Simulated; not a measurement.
# λ, α²F and ρ(T) of Lu (P6_3/mmc), part 2 of 3

Wanted: the electron–phonon coupling λ, α²F(ω) and the phonon-limited resistivity of Lu (P6_3/mmc), on meshes from cheap to dear.

DFT PBE, scalar-relativistic, plane waves, PAW; PAW set soft_1.

So far. Step 2 (Relaxing cell and atoms): The largest force is now zero by symmetry and the largest stress component 0.0069 GPa. Step 3 (Relaxing tightly for phonons): The largest force is now zero by symmetry and the largest stress component 0.0067 GPa, small enough for phonons. The relaxed cell has a = 3.505, c = 5.463 Å (conventional setting).

### Step 4. Coupling and resistivity: q 3×3×2, k 9×9×4, scattering 12×12×8

Phonons, couplings and the Boltzmann equation in one run.

File input.yaml:

```yaml
crystal:
  lattice:
    - [3.5047496369, 0.0, 0.0]
    - [-1.7523748184, 3.0352022194, 0.0]
    - [0.0, 0.0, 5.4631949805]
  atoms:
    - { symbol: Lu, position: [0.3333333333, 0.6666666667, 0.25] }
    - { symbol: Lu, position: [0.6666666667, 0.3333333333, 0.75] }
kpoints:
  mp_grid: { grid: [9, 9, 4] }
hamiltonian:
  xc: pbe
  pseudopotentials: { kind: paw, paw: { folder: soft_1 } }
scf:
  occupations: { method: methfessel_paxton, width: 0.2 }
output:
  eigenvalues: true
phonons:
  method: dfpt
  qmesh: [3, 3, 2]
  temperatures: { t_max: 1000, t_step: 50 }
  qpath:
    path:
      - [[0.0, 0.0, 0.0], [0.5, 0.0, 0.0], [0.33333333, 0.33333333, 0.0], [0.0, 0.0, 0.0], [0.0, 0.0, 0.5], [0.5, 0.0, 0.5], [0.33333333, 0.33333333, 0.5], [0.0, 0.0, 0.5]]
      - [[0.5, 0.0, 0.5], [0.5, 0.0, 0.0]]
    npoints: 6
  electrical_resistivity:
    mesh: [12, 12, 8]
    temperatures: [20.0, 50.0, 80.0, 100.0, 150.0, 200.0, 273.0, 300.0, 400.0, 500.0, 600.0, 800.0]
  superconductivity: { mesh: [12, 12, 8] }
```

Launch:

```bash
$ dft run input.yaml --threads 16 --pin off --max-ram 92160MiB --backend cuda --events-out ev --progress --plain --runs-dir out --max-vram 78GiB
```

Numbers of over 12 decimals in the logs are rounded to 6 here.

Output:

```text
[...]
Crystal: 2 atoms, lattice volume = 58.115 Å³
Basis set: ecut = 420 eV, 1105 PW (Γ), exchange–correlation on 48×48×80 points (8 copies of the dense FFT grid, shifted against one another)
Bands: 31, of which v1, the nominal top of the filled ones, is band 25 counted from 1 (24 counted from 0)
Symmetry: 24 space group operations
k-points: 36 of 324
[...]
SCF iter   1: F=—  HF=-29466.271241 eV  |F-HF|=—  |Δ(HF+E_count)|=         —  Δρ=1.70e-2  dr2=2.33e-1  ethr=3.10e-3  ⟨swp⟩=5.1  Hψ=5036  notcnv=0
[...]
SCF iter   2: F=—  HF=-29466.236397 eV  |F-HF|=—  |Δ(HF+E_count)|=   3.48e-2  S|Δr|=    0.00e0  Δρ=1.15e-2  dr2=1.07e-1  ethr=4.67e-4  ⟨swp⟩=3.1  Hψ=2399  notcnv=0  defer=2
[...]
SCF iter  12: F=-29466.222263 eV  HF=-29466.222263 eV  |F-HF|=3.64e-12  |Δ(HF+E_count)|=  3.64e-12  S|Δr|=    0.00e0  Δρ=4.33e-8  dr2=5.89e-13  ethr=1.00e-12  ⟨swp⟩=12.1  Hψ=9098  notcnv=0
SCF 1 converged in 12 iterations: F = -29466.222263 eV  dr2 = 5.89e-13
[...]
NSCF: frozen V_eff on 36 k-points, pencils in batches of 32, up to order 124
[...]
NSCF: frozen V_eff on 36 k-points
[...]
DFPT response loops at q = (0, 0, 0) (fractional): preconditioner auto → Kerker (q_TF=auto, 2.661 Å⁻¹) (partly filled bands, converged f_vac=0.000); β = 1.00, the filter's whole step (`scf.mixing.beta` (0.50) is not read by the response loops under this deck's `scf.mixing.preconditioner`; to damp them name `kerker` or `kerker_dos`, under which they read `scf.mixing.beta`, and type it under 1.00, their step now; both keys bind the ground state too); Anderson in place of MSR1; while a model of the screening serves, it and β = 1 on shorter waves in the place of filter and β
[...]
SCF iter   1: F=—  HF=-29466.271241 eV  |F-HF|=—  |Δ(HF+E_count)|=         —  Δρ=1.70e-2  dr2=2.33e-1  ethr=3.10e-3  ⟨swp⟩=5.1  Hψ=5036  notcnv=0
[...]
SCF iter   4: F=—  HF=-29466.224412 eV  |F-HF|=—  |Δ(HF+E_count)|=   4.96e-3  S|Δr|=    0.00e0  Δρ=4.12e-3  dr2=5.45e-3  ethr=1.86e-5  ⟨swp⟩=3.0  Hψ=2577  notcnv=0  defer=5
[...]
SCF 2 converged in 12 iterations: F = -29466.222263 eV  dr2 = 5.88e-13
[...]
SCF converged after 12 iterations
[...]
--- Electrical resistivity: potentials and phonons of a 3×3×2 supercell ---
  scattering by harmonic phonons alone, with no dipole-dipole term; scattering by other electrons, impurities, surfaces and spin disorder is left out, and so is spin–orbit coupling
  the resistivity is that of a variational response, whose dependence on the energy is improved iteratively
  at the Fermi level of each mesh (of a tensor a third of its trace):
           mesh   spin    states/(eV spin)  plasma energy (eV)         λ      λ_tr    ħω_log (meV)
        12×12×8                     1.6660              4.0803    0.5344    0.6027           8.848
          6×6×4                     1.5433              3.4429    0.4954    0.5902           8.954
  resistivity on the deck's mesh, µΩ·cm:
     T (K)       trace/3  mesh converged            xx            yy            zz    lowest order   relaxation time
     20.00     3.4235e-1              no     4.2140e-1     4.2140e-1     1.8423e-1       5.6782e-1         3.7173e-1
     50.00      5.1698e0              no      6.3467e0      6.3467e0      2.8160e0        5.7666e0          4.8764e0
     80.00      1.0976e1              no      1.3504e1      1.3504e1      5.9211e0        1.1567e1          1.0184e1
    100.00      1.4622e1              no      1.7992e1      1.7992e1      7.8805e0        1.5285e1          1.3535e1
    150.00      2.3298e1              no      2.8651e1      2.8651e1      1.2592e1        2.4257e1          2.1533e1
    200.00      3.1711e1              no      3.8955e1      3.8955e1      1.7223e1        3.3034e1          2.9302e1
    273.00      4.3908e1              no      5.3852e1      5.3852e1      2.4020e1        4.5859e1          4.0581e1
    300.00      4.8436e1              no      5.9374e1      5.9374e1      2.6562e1        5.0649e1          4.4771e1
    400.00      6.5372e1              no      7.9984e1      7.9984e1      3.6147e1        6.8698e1          6.0444e1
    500.00      8.2547e1              no      1.0082e2      1.0082e2      4.6002e1        8.7191e1          7.6314e1
    600.00      9.9878e1              no      1.2176e2      1.2176e2      5.6104e1        1.0601e2          9.2292e1
    800.00      1.3467e2              no      1.6354e2      1.6354e2      7.6925e1        1.4423e2          1.2419e2
  mean free path at 20 K (of a tensor a third of its trace): 433 nm by what each carries, 344 by the Fermi surface alone
[...]
the resistivity times a path that all electrons share, by the Fermi surface of the deck's mesh alone (a third of the trace): 1.187e-15 Ω·m²
  not converged in the mesh (λ; λ_tr; the resistivity at 20 K by 53.55 %; the resistivity at 50 K by 47.25 %; the resistivity at 80 K by 45.33 %; the resistivity at 100 K by 44.16 %; the resistivity at 150 K by 41.79 %; the resistivity at 200 K by 40.07 %; the resistivity at 273 K by 38.09 %; the resistivity at 300 K by 37.43 %; the resistivity at 400 K by 35.03 %; the resistivity at 500 K by 32.69 %; the resistivity [...]
  vibrations of 18 cells: unjudged by the run; compare a larger repeat
  the changes of the potential over all sites missed a rigid shift's by 0.00 % (the site terms' by 0.00 %)
  at the force constants' own smearing the fine mesh and the k-points of their solves give squared frequencies that differ by 16.4 % of the larger at the most, at (0, 0, 0)
--- Superconductivity: potentials and phonons of a 3×3×2 supercell ---
           mesh         λ    ħω_log (meV)  μ* declared at (meV)
        12×12×8    0.5344           8.848                9.516
          6×6×4    0.4954           8.954                9.608
  λ by the species' shares of the modes' patterns: Lu 0.5344
  with the Fermi level up to 15.1 meV (the hardest mode) off, states and modes as they are: density of states 1.6524 to 1.6857 /eV of one spin and cell, λ 0.5251 to 0.5456
  transition temperature on the deck's mesh (K), isotropic and anisotropic, restricted to the Fermi surface (FSR) and over the full bandwidth (FBW), and the last with the density of states resolved in a narrower window:
        μ*   McMillan   Allen–Dynes      iso. FSR      iso. FBW    aniso. FSR    aniso. FBW  narrow window
      0.08      2.054         2.105         2.003         2.004         2.151         2.151          2.151
      0.10      1.604         1.640         1.525         1.525         1.666         1.666          1.666
      0.12      1.209         1.234         1.121         1.121         1.252         1.252          1.252
      0.13      1.033         1.054         0.946         0.946         1.071         1.071          1.071
      0.14      0.873         0.889         0.789         0.789         0.908         0.908          0.908
      0.16      0.597         0.608         0.527         0.527         0.631         0.632          0.632
      0.20      0.223         0.226         0.190         0.190         0.261         0.261          0.261
  isotope coefficients −∂ln Tc/∂ln M under μ* = 0.13, the force constants as they are, of the isotropic transitions restricted to the Fermi surface and over the full bandwidth: Lu 0.352 and 0.352
  gaps at the Fermi level over the full bandwidth under μ* = 0.1, 0.417 K: 0.169 to 0.355 meV
[...]
not converged in the mesh (λ, the transition temperature): between neighbouring meshes, the two finest first, λ moves by 7.31 % and the anisotropic transition temperature over the full bandwidth at μ* = 0.13 by 26.92 %; converged means that the two finest part by at most 2.00 % and 5.00 %
  vibrations of 18 cells: unjudged by the run; compare a larger repeat
[...]
```

Run time: 34 s. Hardware: 1 × NVIDIA GB200 with 16 threads of Arm Neoverse V2, shared host; peak memory 4.1 GiB; 4.6 min of CPU time.

Numbers from this step:

- zero point energy: 0.03084 eV/cell
- share of imaginary modes in the plain interpolation between solved wavevectors: 0
- highest frequency, solved or plainly interpolated: 122.9 cm⁻¹
- Debye temperature (second moment): 159 K
- resistivity at 300 K: 48.44 μΩ cm, mean of the axes
- coupling constant λ: 0.5344
- density of states at the Fermi level: 1.666 states/eV a spin and cell
- log mean phonon energy ħω_log: 8.848 meV
- transport coupling constant λ_tr: 0.6006, 0.6006, 0.6071 (xx, yy, zz)
- Drude plasma energy: 3.408, 3.408, 5.169 eV (xx, yy, zz)
- resistivity times mean free path: 14.72, 14.72, 6.147 × 10⁻¹⁶ Ω m² (xx, yy, zz)
- second-moment phonon energy ħω₂: 9.516 meV
- coupling λ by branch: 0.135, 0.11, 0.0818, 0.081, 0.0758, 0.0518 (branches by rank of frequency)

Some points of the scattering mesh along the symmetry lines, up to three branches each (those of largest λ), at most 39 rows; the frequencies are those of the scattering step, which can differ from the solved and plainly interpolated ones; single rows converge slowly. Mode couplings:

| q1 | q2 | q3 | branch | ħω (meV) | λ_q | half width (meV) |
| --- | --- | --- | --- | --- | --- | --- |
| 0.3333 | 0 | 0 | 1 | 6.64 | 0.0922 | 0.0213 |
| 0.3333 | 0 | 0 | 2 | 7.13 | 0.0995 | 0.0265 |
| 0.3333 | 0 | 0 | 5 | 11.98 | 0.134 | 0.1 |
| 0.4167 | 0.1667 | 0 | 2 | 9.66 | 0.0906 | 0.0442 |
| 0.4167 | 0.1667 | 0 | 3 | 11.19 | 0.158 | 0.103 |
| 0.4167 | 0.1667 | 0 | 4 | 12.8 | 0.0944 | 0.0809 |
| 0.0833 | 0.0833 | 0 | 1 | 3.32 | 0.127 | 0.00732 |
| 0.0833 | 0.0833 | 0 | 4 | 9.12 | 0.222 | 0.0966 |
| 0.0833 | 0.0833 | 0 | 5 | 9.71 | 0.16 | 0.079 |
| 0 | 0 | 0.375 | 1 | 4.69 | 0.072 | 0.00829 |
| 0 | 0 | 0.375 | 2 | 4.69 | 0.072 | 0.00829 |
| 0 | 0 | 0.375 | 5 | 8.1 | 0.148 | 0.0508 |
| 0.1667 | 0 | 0.5 | 3 | 7.47 | 0.084 | 0.0245 |
| 0.1667 | 0 | 0.5 | 4 | 7.47 | 0.084 | 0.0245 |
| 0.1667 | 0 | 0.5 | 5 | 10.85 | 0.0594 | 0.0366 |
| 0.5 | 0 | 0.5 | 1 | 8.33 | 0.168 | 0.0611 |
| 0.5 | 0 | 0.5 | 2 | 8.33 | 0.168 | 0.0611 |
| 0.5 | 0 | 0.5 | 5 | 12.76 | 0.077 | 0.0656 |
| 0.1667 | 0.1667 | 0.5 | 1 | 7.44 | 0.125 | 0.0361 |
| 0.1667 | 0.1667 | 0.5 | 2 | 7.44 | 0.125 | 0.0361 |
| 0.1667 | 0.1667 | 0.5 | 3 | 9.28 | 0.0855 | 0.0385 |
| 0.5 | 0 | 0.5 | 1 | 8.33 | 0.168 | 0.0611 |
| 0.5 | 0 | 0.5 | 2 | 8.33 | 0.168 | 0.0611 |
| 0.5 | 0 | 0.5 | 5 | 12.76 | 0.077 | 0.0656 |
| 0.5 | 0 | 0 | 2 | 8.99 | 0.0889 | 0.0376 |
| 0.5 | 0 | 0 | 3 | 12.04 | 0.113 | 0.0855 |
| 0.5 | 0 | 0 | 4 | 12.59 | 0.0606 | 0.0503 |

By its own test the run is not converged in the mesh. λ = 0.534 and 48.4 μΩ cm at 300 K. The run's own test puts 37 % between its two finest meshes on the component of the resistivity at 300 K that moves most, so it is not converged.

### Step 5. Electron–phonon run: q 3×3×2, k 9×9×6, scattering 18×18×8

The next rung changes the k mesh of the density and its response; the scattering mesh, which samples the Fermi surface.

input.yaml: that of step 4 with these lines changed.

```diff
@@ -9,3 +9,3 @@
 kpoints:
-  mp_grid: { grid: [9, 9, 4] }
+  mp_grid: { grid: [9, 9, 6] }
 hamiltonian:
@@ -27,4 +27,4 @@
   electrical_resistivity:
-    mesh: [12, 12, 8]
+    mesh: [18, 18, 8]
     temperatures: [20.0, 50.0, 80.0, 100.0, 150.0, 200.0, 273.0, 300.0, 400.0, 500.0, 600.0, 800.0]
-  superconductivity: { mesh: [12, 12, 8] }
+  superconductivity: { mesh: [18, 18, 8] }
```

Output:

```text
[...]
Crystal: 2 atoms, lattice volume = 58.115 Å³
Basis set: ecut = 420 eV, 1105 PW (Γ), exchange–correlation on 48×48×80 points (8 copies of the dense FFT grid, shifted against one another)
Bands: 31, of which v1, the nominal top of the filled ones, is band 25 counted from 1 (24 counted from 0)
Symmetry: 24 space group operations
k-points: 48 of 486
[...]
0.12      1.198         1.222         1.109         1.109         1.244         1.244          1.244
      0.13      1.024         1.044         0.936         0.936         1.066         1.066          1.066
      0.14      0.864         0.881         0.780         0.780         0.904         0.904          0.904
      0.16      0.591         0.602         0.521         0.521         0.631         0.630          0.630
      0.20      0.220         0.224         0.188         0.188         0.263         0.263          0.263
[...]
vibrations of 18 cells: unjudged by the run; compare a larger repeat
[...]
[key lines of the parts left out:]
SCF converged after 12 iterations
```

It took 45 s on 1 × NVIDIA GB200 with 16 threads; peak memory 4 GiB.

Numbers from this step:

| Property | Result |
| --- | --- |
| zero point energy | 0.03009 eV/cell |
| highest frequency, solved or plainly interpolated | 122 cm⁻¹ |
| Debye temperature (second moment) | 155 K |
| resistivity at 300 K | 48.58 μΩ cm, mean of the axes |
| coupling constant λ | 0.5343 |
| density of states at the Fermi level | 1.68 states/eV a spin and cell |
| log mean phonon energy ħω_log | 8.774 meV |
| transport coupling constant λ_tr | 0.603, 0.603, 0.6076 (xx, yy, zz) |
| Drude plasma energy | 3.428, 3.428, 5.145 eV (xx, yy, zz) |
| resistivity times mean free path | 14.54, 14.54, 6.122 × 10⁻¹⁶ Ω m² (xx, yy, zz) |
| second-moment phonon energy ħω₂ | 9.455 meV |
| coupling λ by branch | 0.138, 0.111, 0.0822, 0.0795, 0.0741, 0.0498 (branches by rank of frequency) |

Phonon-limited, linearised Boltzmann equation on a 18x18x8 mesh. Table of resistivity by temperature; values in μΩ cm:

| temperature (K) | along x | along z |
| --- | --- | --- |
| 20 | 0.424 | 0.190 |
| 50 | 6.34 | 2.86 |
| 80 | 13.5 | 5.98 |
| 100 | 17.9 | 7.95 |
| 150 | 28.6 | 12.7 |
| 200 | 39 | 17.3 |
| 273 | 54.0 | 24.2 |
| 300 | 59.5 | 26.8 |
| 400 | 80.0 | 36.4 |
| 500 | 100 | 46.3 |
| 600 | 121 | 56.5 |
| 800 | 161 | 77.5 |

By its own test the run is not converged in the mesh. λ = 0.534 and 48.6 μΩ cm at 300 K, against 0.534 and 48.4 in the run with q 3×3×2, k 9×9×4, scattering 12×12×8 (-0.0 % and +0.3 %).

### Step 6. Electron–phonon run: q 3×3×3, k 12×12×6, scattering 18×18×12

The next rung changes the q mesh, which sets the reach of the force constants and couplings; the k mesh of the density and its response; the scattering mesh, which samples the Fermi surface.

input.yaml, the sections that differ from step 5:

```yaml
kpoints:
  mp_grid: { grid: [12, 12, 6] }
phonons:
  method: dfpt
  qmesh: [3, 3, 3]
  temperatures: { t_max: 1000, t_step: 50 }
  qpath:
    path:
      - [[0.0, 0.0, 0.0], [0.5, 0.0, 0.0], [0.33333333, 0.33333333, 0.0], [0.0, 0.0, 0.0], [0.0, 0.0, 0.5], [0.5, 0.0, 0.5], [0.33333333, 0.33333333, 0.5], [0.0, 0.0, 0.5]]
      - [[0.5, 0.0, 0.5], [0.5, 0.0, 0.0]]
    npoints: 6
  electrical_resistivity:
    mesh: [18, 18, 12]
    temperatures: [20.0, 50.0, 80.0, 100.0, 150.0, 200.0, 273.0, 300.0, 400.0, 500.0, 600.0, 800.0]
  superconductivity: { mesh: [18, 18, 12] }
# crystal, hamiltonian, scf, output: as in step 5
```

Output:

```text
[...]
Crystal: 2 atoms, lattice volume = 58.115 Å³
Basis set: ecut = 420 eV, 1105 PW (Γ), exchange–correlation on 48×48×80 points (8 copies of the dense FFT grid, shifted against one another)
Bands: 31, of which v1, the nominal top of the filled ones, is band 25 counted from 1 (24 counted from 0)
Symmetry: 24 space group operations
k-points: 76 of 864
[...]
0.12      1.160         1.184         1.072         1.072         1.193         1.193          1.193
      0.13      0.989         1.009         0.902         0.903         1.018         1.018          1.018
      0.14      0.834         0.849         0.751         0.751         0.861         0.861          0.861
      0.16      0.567         0.577         0.498         0.499         0.595         0.596          0.595
      0.20      0.208         0.211         0.177         0.177         0.243         0.243          0.243
[...]
vibrations of 27 cells: unjudged by the run; compare a larger repeat
[...]
[key lines of the parts left out:]
SCF converged after 12 iterations
```

Elapsed: 57 s, on 1 × NVIDIA GB200 with 16 threads; peak memory 4.7 GiB; 9.5 min of CPU time.

Numbers from this step:

```
zero point energy                                 : 0.02975 eV/cell
highest frequency, solved or plainly interpolated : 121 cm⁻¹
Debye temperature (second moment)                 : 154 K
resistivity at 300 K                              : 47.68 μΩ cm, mean of the axes
coupling constant λ                               : 0.5311
density of states at the Fermi level              : 1.671 states/eV a spin and cell
log mean phonon energy ħω_log                     : 8.707 meV
transport coupling constant λ_tr                  : 0.5989, 0.5989, 0.5894 (xx, yy, zz)
Drude plasma energy                               : 3.449, 3.449, 5.106 eV (xx, yy, zz)
resistivity times mean free path                  : 14.51, 14.51, 6.141 × 10⁻¹⁶ Ω m² (xx, yy, zz)
second-moment phonon energy ħω₂                   : 9.413 meV
coupling λ by branch                              : 0.141, 0.111, 0.0802, 0.0795, 0.0737, 0.0454 (branches by rank of frequency)
```

Phonon-limited, linearised Boltzmann equation on a 18x18x12 mesh. The resistivity by temperature; values in μΩ cm:

| temperature (K) | along x | along z |
| --- | --- | --- |
| 20 | 0.428 | 0.196 |
| 50 | 6.23 | 2.84 |
| 80 | 13.2 | 5.92 |
| 100 | 17.6 | 7.86 |
| 150 | 28.1 | 12.5 |
| 200 | 38.3 | 17.1 |
| 273 | 53.0 | 23.7 |
| 300 | 58.4 | 26.1 |
| 400 | 78.5 | 35.5 |
| 500 | 98.7 | 45.0 |
| 600 | 119 | 54.8 |
| 800 | 159 | 75.2 |

By its own test the run is not converged in the mesh. λ = 0.531 and 47.7 μΩ cm at 300 K, against 0.534 and 48.6 in the run with q 3×3×2, k 9×9×6, scattering 18×18×8 (-0.6 % and -1.9 %). The run's own test puts 13 % between its two finest meshes on the component of the resistivity at 300 K that moves most, more than that change.

### Step 7. Resistivity: q 3×3×3, k 18×18×9, scattering 24×24×16

The next rung changes the k mesh of the density and its response; the scattering mesh, which samples the Fermi surface.

input.yaml: that of step 6 with these lines changed.

```diff
@@ -9,3 +9,3 @@
 kpoints:
-  mp_grid: { grid: [12, 12, 6] }
+  mp_grid: { grid: [18, 18, 9] }
 hamiltonian:
@@ -27,4 +27,4 @@
   electrical_resistivity:
-    mesh: [18, 18, 12]
+    mesh: [24, 24, 16]
     temperatures: [20.0, 50.0, 80.0, 100.0, 150.0, 200.0, 273.0, 300.0, 400.0, 500.0, 600.0, 800.0]
-  superconductivity: { mesh: [18, 18, 12] }
+  superconductivity: { mesh: [24, 24, 16] }
```

Output:

```text
[...]
Crystal: 2 atoms, lattice volume = 58.115 Å³
Basis set: ecut = 420 eV, 1105 PW (Γ), exchange–correlation on 48×48×80 points (8 copies of the dense FFT grid, shifted against one another)
Bands: 31, of which v1, the nominal top of the filled ones, is band 25 counted from 1 (24 counted from 0)
Symmetry: 24 space group operations
k-points: 185 of 2916
[...]
0.20      0.202         0.205         0.172         0.172         0.236         0.236          0.236
[...]
converged in the mesh: between neighbouring meshes, the two finest first, λ moves by 0.55 % and 6.76 % and the anisotropic transition temperature over the full bandwidth at μ* = 0.13 by 1.61 % and 24.95 %; converged means that the two finest part by at most 2.00 % and 5.00 %
  vibrations of 27 cells: unjudged by the run; compare a larger repeat
[...]
[key lines of the parts left out:]
SCF converged after 11 iterations
```

Elapsed: 98 s, on 1 × NVIDIA GB200 with 16 threads; peak memory 6.3 GiB; 17 min of CPU time.

This step gave:

| Quantity | Value |
| --- | --- |
| highest frequency, solved or plainly interpolated | 121.8 cm⁻¹ |
| resistivity at 300 K | 47.22 μΩ cm, mean of the axes |
| coupling constant λ | 0.5293 |
| density of states at the Fermi level | 1.67 states/eV a spin and cell |
| log mean phonon energy ħω_log | 8.71 meV |
| transport coupling constant λ_tr | 0.596, 0.596, 0.5864 (xx, yy, zz) |
| Drude plasma energy | 3.453, 3.453, 5.103 eV (xx, yy, zz) |
| resistivity times mean free path | 14.47, 14.47, 6.148 × 10⁻¹⁶ Ω m² (xx, yy, zz) |
| second-moment phonon energy ħω₂ | 9.417 meV |
| coupling λ by branch | 0.14, 0.11, 0.0801, 0.0796, 0.0737, 0.0453 (branches by rank of frequency) |

By its own test the run is not converged in the mesh. λ = 0.529 and 47.2 μΩ cm at 300 K, against 0.531 and 47.7 in the run with q 3×3×3, k 12×12×6, scattering 18×18×12 (-0.3 % and -1.0 %).

[end of part 2 of 3]

[Logs are printed without paths, hosts, clocks, repeated set-up lines and the standing remarks that a program may print on its own settings, such as how far it seeks lower states.]

[Hosts, paths, dates, database ids (printed as entryN), source tags and the programs' standing remarks are cut or masked in the printed files.]
